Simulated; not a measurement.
# HfS2 monolayer (1T) under uniaxial strain along a, the zigzag direction, with the width clamped, part 2 of 2

Aim: how do the optical modes of HfS2 monolayer (1T) shift and split under this strain?

DFT PBE, scalar-relativistic, plane waves, PAW; PAW set soft_1.

So far, highest optical mode at the zone centre (no LO-TO term) (cm⁻¹): step 4 (modes at rest) 314; step 6 (strain 5 %) 301.

**7. A member of the series: uniaxial strain of -3 % along a, the zigzag direction, with the width clamped**

The cell takes a uniaxial strain of -3 % along a, the zigzag direction, with the width clamped. The cell is held, and the atoms relax in it.

Contents of input.yaml:

```yaml
crystal:
  lattice:
    - [3.5423704302, 0.0, 0.0]
    - [-1.7711852151, 3.1626626621, 0.0]
    - [0.0, 0.0, 29.504]
  atoms:
    - { symbol: Hf, position: [0.0, 0.0, 0.3389370933] }
    - { symbol: S, position: [0.3318613708, 0.6637227417, 0.3885170792] }
    - { symbol: S, position: [0.6681386292, 0.3362772583, 0.2893571074] }
  periodic: [true, true, false]
kpoints:
  mp_grid: { grid: [9, 9, 1] }
hamiltonian:
  xc: pbe
  pseudopotentials: { kind: paw, paw: { folder: soft_1 } }
scf:
  occupations: { method: gaussian, width: 0.02 }
output:
  forces: true
  stress: true
  eigenvalues: true
relax:
  adjacent_minimum: "off"
  f_tol: 0.001
  max_steps: 60
```

Launch:

```bash
> dft run input.yaml --threads 4 --pin off --max-ram 16384MiB --backend cpu --events-out ev --progress --plain --runs-dir out
```

The job ended after 16 s (4 threads of Arm Neoverse V2, shared host; peak memory 0.66 GiB; 59 s of CPU time).

The steps of the relaxation:

```
step  energy less that of the first step (eV)  largest force component (eV/Å)
   1                                   0.0000                          0.1019
   2                                  -0.0001                          0.1069
   3                                  -0.0010                          0.0054
   4                                  -0.0010                          0.0010
   5                                  -0.0010                          0.0000
```

Forces are held to the 4 operations that the run works with; a distortion that breaks them can't arise in this run.

The relaxed structure:

```
Hf S
1.0
     3.54237    0.00000    0.00000
    -1.77119    3.16266    0.00000
     0.00000    0.00000   29.50400
Hf S
1 2
Cartesian
  0.0000 0.0000 10.0000
  0.0000 2.0943 11.4709
  1.7712 1.0684 8.5291
```

Numbers from this step:

| Quantity | Value |
| --- | --- |
| gap on the k-mesh | 1.016 eV |
| area per atom | 3.734 Å² |

The largest force component left is 0.012 meV/Å.

**8. Modes of this member: uniaxial strain of -3 % along a, the zigzag direction, with the width clamped**

The zone-centre modes follow for uniaxial strain of -3 % along a, the zigzag direction, with the width clamped.

input.yaml, the sections that differ from step 7:

```yaml
crystal:
  lattice:
    - [3.5423704302, 0.0, 0.0]
    - [-1.7711852151, 3.1626626621, 0.0]
    - [0.0, 0.0, 29.504]
  atoms:
    - { symbol: Hf, position: [0.0, 0.0, 0.3389370933] }
    - { symbol: S, position: [0.331091219, 0.6621824381, 0.3887927394] }
    - { symbol: S, position: [0.668908781, 0.3378175619, 0.2890814472] }
  periodic: [true, true, false]
scf:
  occupations: { method: fixed }
output:
  eigenvalues: true
phonons:
  method: dfpt
# kpoints, hamiltonian: as in step 7
# relax: removed
```

It took 52 s on 4 threads; peak memory 1.2 GiB; 3.2 min of CPU time.

This step gave:

| Item | Value |
| --- | --- |
| sum-rule residual before enforcement | 1.67e-4 eV/Å² |
| highest optical mode at the zone centre (no LO-TO term) | 323.6 cm⁻¹ |
| lowest optical zone-centre mode | 140.8 cm⁻¹ |

Without the LO-TO term. Patterns of degenerate modes are one choice out of their space. The modes at Γ (shares of kinetic energy by element, %):

```
mode  frequency (cm⁻¹)  symmetry  Hf %  S %
   1               0.0  acoustic    74   26
   2               0.0  acoustic    74   26
   3               0.0  acoustic    74   26
   4             140.8        Bu    26   74
   5             144.9        Au    26   74
   6             248.8        Ag     0  100
   7             252.1        Bg     0  100
   8             322.6        Ag     0  100
   9             323.6        Bu    26   74
```

The lowest optical mode is real, 141 cm⁻¹, and the highest lies at 323.6 cm⁻¹.

For the highest optical mode at the zone centre (no LO-TO term), step 4 gave 314 cm⁻¹; this run, with strain -3 %, gives 324 cm⁻¹ (+3 %).

**9. All members side by side**

The members are set side by side, also those not shown above.

Energies are extrapolated to zero smearing, and E0 is that at rest; the cell is clamped and the atoms are relaxed. State of the crystal along the series:

| strain (%) | E - E0 (meV/atom) | gap on mesh (eV) |
| --- | --- | --- |
| -3 | 9.16 | 1.016 |
| -2 | 3.989 | 1.126 |
| -1 | 0.9739 | 1.23 |
| 0 | 0 | 1.326 |
| 1 | 0.9401 | 1.355 |
| 2 | 3.692 | 1.383 |
| 3 | 8.151 | 1.41 |
| 4 | 14.22 | 1.437 |
| 5 | 21.82 | 1.462 |

Optical modes are counted from below at rest and tracked from member to member by their patterns, and modes that stay within 0.3 cm⁻¹ of each other stand once; labels, where given, are those at rest, then, where named, those of the strained cell; the cell is clamped and the atoms are relaxed. Optical modes along the series:

```csv
strain (%),optical mode 1 Eu to Au single part (cm⁻¹),optical mode 2 Eu to Bu single part (cm⁻¹),optical mode 3 Eg to Bg single part (cm⁻¹),optical mode 4 Eg to Ag single part (cm⁻¹),optical mode 5 A2u to Bu (cm⁻¹),optical mode 6 A1g to Ag (cm⁻¹)
-3,144.9,140.8,252.1,248.8,323.6,322.6
-2,144.7,141.1,251.7,249.2,320.1,319.8
-1,143.5,141.3,251,249.6,316.6,317
0,141.4,141.4,250,250,313.2,314.2
1,138.4,141.2,248.8,250.4,309.8,311.4
2,134.7,140.9,247.5,250.8,306.5,308.7
3,130.3,140.4,245.9,251.2,303.3,306.1
4,125.2,139.7,244.1,251.5,300.2,303.6
5,119.2,138.8,242.1,251.7,297.2,301.2
```

Value and slope at zero strain of a cubic (a lower polynomial where under five rows exist) through the rows within 2 % of rest. Slopes at rest:

```
                               mode  frequency (cm⁻¹)  shift per percent of strain (cm⁻¹)
optical mode 1 Eu to Au single part             141.4                               -2.53
optical mode 2 Eu to Bu single part             141.3                               -0.05
optical mode 3 Eg to Bg single part               250                               -1.06
optical mode 4 Eg to Ag single part               250                                 0.4
           optical mode 5 A2u to Bu             313.2                               -3.42
           optical mode 6 A1g to Ag             314.2                               -2.77
```

**10. Outcome**

```yaml
members: 9
highest_optical_mode_at_the_zone_centre_no_lo_to_term_at_rest: 314.2 cm⁻¹
optical_mode_3_eg_to_bg_single_part_shift_per_percent: -1.06 cm⁻¹
optical_mode_4_eg_to_ag_single_part_shift_per_percent: 0.40 cm⁻¹
optical_mode_5_a2u_to_bu_shift_per_percent: -3.42 cm⁻¹
optical_mode_6_a1g_to_ag_shift_per_percent: -2.77 cm⁻¹
```

In words: The strain lowers the symmetry: the level at 250.0 cm⁻¹ splits, into 242.1 and 251.7 cm⁻¹ at +5 %. Within 2 % of rest optical mode 1 Eu to Au single part and optical mode 2 Eu to Bu single part bend away from a straight line, so a single slope holds only near rest. The fastest shift in the table of slopes is -3.4 cm⁻¹ for each percent (optical mode 5 A2u to Bu). The width is clamped, so the contraction across the strain that a free sheet shows is left out. These are harmonic frequencies at zero temperature: anharmonic shifts, linewidths and thermal expansion are left out. Spin-orbit coupling is left out, which can matter for the heavy elements here. The starting cell was built on a prototype and not taken from a measurement. Only the zone centre was solved, so an instability at another wavevector cannot show here. In a sheet the LO-TO splitting vanishes at the zone centre, so no such term is missing here.

[Logs are printed without paths, hosts, clocks, repeated set-up lines and the standing remarks that a program may print on its own settings, such as how far it seeks lower states.]

[Hosts, paths, dates, database ids (printed as entryN), source tags and the programs' standing remarks are cut or masked in the printed files.]
